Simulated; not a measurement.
# Bi2Te3 (quintuple layer): the gap up the ladder of methods, part 2 of 2

Aim: the gap of Bi2Te3 (quintuple layer) at several levels of theory on one structure, with the time that each takes.

Density functionals, hybrids and G0W0, plane waves, PAW. Known limits of the many-body steps: not at the basis limit; coarse mesh for a sheet; no spin-orbit coupling.

So far. Step 4 (r2SCAN on the 6×6×1 mesh): The gap stands +0.30 eV against PBE. Step 5 (HSE06 on the 3×3×1 mesh): The gap stands +0.49 eV against PBE.

## (6) PBE0 on the 3×3×1 mesh

PBE0 differs from HSE06 by long-range exchange, so the pair shows what that tail is worth.

This step: DFT, PBE0, plane waves, PAW; PAW set soft_1.

The input, input.yaml:

```yaml
crystal:
  lattice:
    - [4.4255494105, 0.0, 0.0]
    - [-2.2127747053, 3.8326382152, 0.0]
    - [0.0, 0.0, 38.3]
  atoms:
    - { symbol: Te, position: [0.0, 0.0, 0.5] }
    - { symbol: Bi, position: [0.3333333333, 0.6666666667, 0.5538264211] }
    - { symbol: Bi, position: [0.6666666667, 0.3333333333, 0.4461735789] }
    - { symbol: Te, position: [0.6666666667, 0.3333333333, 0.5988334388] }
    - { symbol: Te, position: [0.3333333333, 0.6666666667, 0.4011665612] }
  periodic: [true, true, false]
kpoints:
  mp_grid: { grid: [3, 3, 1] }
  band_path:
    path:
      - [0.0, 0.0, 0.0]
      - [0.5, 0.0, 0.0]
      - [0.3333333333, 0.3333333333, 0.0]
      - [0.1, 0.1, 0.0]
    npoints: 1
hamiltonian:
  xc: pbe0
  pseudopotentials: { kind: paw, paw: { folder: soft_1 } }
scf:
  occupations: { method: fixed }
  n_extra_bands: 5
output:
  eigenvalues: true
```

Run with:

```bash
dft run input.yaml --threads 4 --pin off --max-ram 17510MiB --backend cpu --events-out ev --progress --plain --runs-dir out
```

Numbers of over 12 decimals in the logs are rounded to 6 here.

What it wrote:

```text
[...]
Crystal: 5 atoms, lattice volume = 649.627 Å³
Basis set: ecut = 420 eV, 12783 PW (Γ)
Bands: 44, of which v1, the nominal top of the filled ones, is band 39 counted from 1 (38 counted from 0)
Symmetry: 12 space group operations
[...]
k-points: 3 of 9
[...]
SCF iter   7: F=-45739.789222 eV  HF=-45739.789244 eV  |F-HF|=2.21e-5  |Δ(HF+E_count)|=   1.11e-4  Δρ=9.11e-5  dr2=3.48e-5  ethr=3.24e-7  ⟨swp⟩=4.7  Hψ=457  notcnv=0
[...]
Internal energy: -45751.377803 eV  (E = F + TS)
E sigma→0 (E₀):  -45751.377803 eV
Fermi energy:    -6.548258 eV
[...]
--- Band table (eV) ---
  k-point 0: bands = [... 35 lower, -7.0009, -6.6119, -6.5483, -6.5483, -4.0919, -3.5313, -3.5313, -2.6253, ... 1 higher]
  k-point 1: bands = [... 35 lower, -7.8417, -7.1403, -6.6495, -6.5787, -3.4962, -2.8170, -2.6040, -1.7170, ... 1 higher]
  k-point 2: bands = [... 35 lower, -8.6193, -7.3222, -6.5835, -6.5835, -3.0341, -2.4144, -2.4144, -1.0071, ... 1 higher]
  the weakly bound empty levels are not read free of the cell's end (exact_exchange)
[key lines of the parts left out:]
Free energy (F): -45751.377803 eV
```

The job ended after 1.8 min (4 threads of Arm Neoverse V1, shared host; peak memory 5.9 GiB; 7 min of CPU time).

This step gave:

| Quantity | Value |
| --- | --- |
| gap | 1.983 eV |
| valence top at | k = (0.100, 0.100, 0.000) |
| conduction bottom at | Γ |
| least direct gap | 2.358 eV |
| ionisation potential (top face) | 6.075 eV |
| electron affinity (top face) | 4.092 eV |

The gap stands +1.03 eV against PBE.

## (7) G0W0@PBE, 6×6×1 mesh, 773 empty bands, screening to 65 eV, PAW set soft_1 files

G0W0 replaces the xc potential by the self-energy, built once from these orbitals. Only a window of levels is corrected, while the sums run over the empty bands that the input names. This step takes PAW set soft_1 files.

This step: G0W0 on PBE, plane waves, PAW; PAW set soft_1.

Changes to input.yaml since step 6:

```diff
@@ -13,12 +13,5 @@
 kpoints:
-  mp_grid: { grid: [3, 3, 1] }
-  band_path:
-    path:
-      - [0.0, 0.0, 0.0]
-      - [0.5, 0.0, 0.0]
-      - [0.3333333333, 0.3333333333, 0.0]
-      - [0.1, 0.1, 0.0]
-    npoints: 1
+  mp_grid: { grid: [6, 6, 1] }
 hamiltonian:
-  xc: pbe0
+  xc: pbe
   pseudopotentials: { kind: paw, paw: { folder: soft_1 } }
@@ -26,4 +19,8 @@
   occupations: { method: fixed }
-  n_extra_bands: 5
-output:
-  eigenvalues: true
+  convergence: { dr2_threshold: 1.0e-10 }
+gw:
+  n_empty_bands: 773
+  ecut_chi: 65.0
+  qp_bands: [v2, c2]
+  qp_kpoints: band_edges
+  screening: { model: contour_deformation }
```

What it wrote:

```text
[...]
Crystal: 5 atoms, lattice volume = 649.627 Å³
Basis set: ecut = 420 eV, 12783 PW (Γ)
Bands: 47, of which v1, the nominal top of the filled ones, is band 39 counted from 1 (38 counted from 0)
Symmetry: 12 space group operations
[...]
k-points: 7 of 36
[...]
1    41     -3.5127   -10.3144    -2.8178   -13.3551  0.7183    -3.2882    -3.2899  root
[...]
6    38     -5.8173   -14.8437     1.2053   -13.3859  0.7026    -6.0723    -6.0698  root
     6    39     -5.8173   -14.8437     1.2053   -13.3859  0.7026    -6.0723    -6.0698  root
     6    40     -3.4477    -9.1239    -3.0311   -12.3523  0.7216    -3.2492    -3.2505  root
     6    41     -2.8642    -9.9384    -3.1999   -13.3866  0.7063    -2.6134    -2.6159  root
[key lines of the parts left out:]
SCF converged after 12 iterations
Free energy (F): -45739.791201 eV
Fermi energy:    -5.477839 eV
```

Elapsed: 16 min, on 4 threads; peak memory 7.9 GiB.

This step gave:

```
bands summed                                 : 812
plane waves in the screening matrix          : 741
G0W0 gap on the mesh                         : 1.414 eV
k of the valence top                         : 0, 0.1667, 0
k of the conduction bottom                   : 0, 0, 0
starting gap on the mesh                     : 0.9921 eV
least direct G0W0 gap on the computed points : 1.709 eV
```

The gap on the mesh goes from 0.99 eV to 1.41 eV, a correction of +0.42 eV. Between the two edge states, bare exchange in place of the xc potential would open the gap by 4.30 eV, and correlation takes back 3.88 eV. The start differs from the 0.95 eV found before because this mesh misses an edge.

## (8) The ladder

Times are wall times on 4 threads of Arm Neoverse V1, shared host, good to a factor of about two. G0W0 rows are gaps on the mesh, lowered by the amount that the mesh misses the start's edges, a rough step that assumes the same correction there, and left as they are where G0W0 moved an edge. Each GW time includes its own self-consistent start, and the row with a band path holds that path's cost.

```csv
level,mesh,"empty bands, cutoff",gap (eV),least direct gap (eV),time
PBE,6×6×1,-,0.95,1.23,11 s
PBE+SOC,6×6×1,-,0.20,0.30,2.2 min
r2SCAN,6×6×1,-,1.26,1.60,15 s
HSE06,3×3×1,-,1.44,1.83,1.9 min
PBE0,3×3×1,-,1.98,2.36,1.8 min
G0W0@PBE,6×6×1,"773, 65 eV",1.37,-,16 min
```

## (9) Summary of results

```json
{
 "PBE": "0.95 eV",
 "PBE+SOC": "0.20 eV",
 "r2SCAN": "1.26 eV",
 "HSE06": "1.44 eV",
 "PBE0": "1.98 eV",
 "G0W0@PBE": "1.37 eV (812 bands)",
 "how G0W0 is read": "gap on the mesh, lowered by the amount that the mesh misses the start's edges, a rough step that assumes the same correction there",
 "known limits": "not at the basis limit; coarse mesh for a sheet; no spin-orbit coupling"
}
```

What this shows: The lowest rung within 0.25 eV of G0W0@PBE is r2SCAN (1.26 eV). Of the functionals, HSE06 lies nearest G0W0@PBE (+0.07 eV), at 0.12 times its time. PBE0 lies 0.54 eV above HSE06, from the long-range exchange that HSE06 screens away. Spin-orbit coupling changes the PBE gap by −0.75 eV; only rows marked SOC hold it. Bands and cutoff are finite, so the gap is not at the basis limit. The miss can reach some tenths of an eV and take either sign; the mesh is an error of its own. Where an edge is built on 6p states of lead, bismuth or thallium, scalar-relativistic gaps usually stand too wide, by a few tenths to over one eV. The mesh in the plane is coarse for a sheet; gap and any exciton binding can still move on denser ones.

[Paths, hosts, dates, memory and timing lines, banners, echoed tables and standing remarks are left out of the program output.]

[Logs are printed without paths, hosts, clocks, repeated set-up lines and the standing remarks that a program may print on its own settings, such as how far it seeks lower states.]

[Runs of the session that timed out or met a known fault of the program may be left out.]

[Cells called generated may have been cut or substituted from an entry of the Crystallography Open Database or the Materials Project.]

[Hosts, paths, dates, database ids (printed as entryN), source tags and the programs' standing remarks are cut or masked in the printed files.]
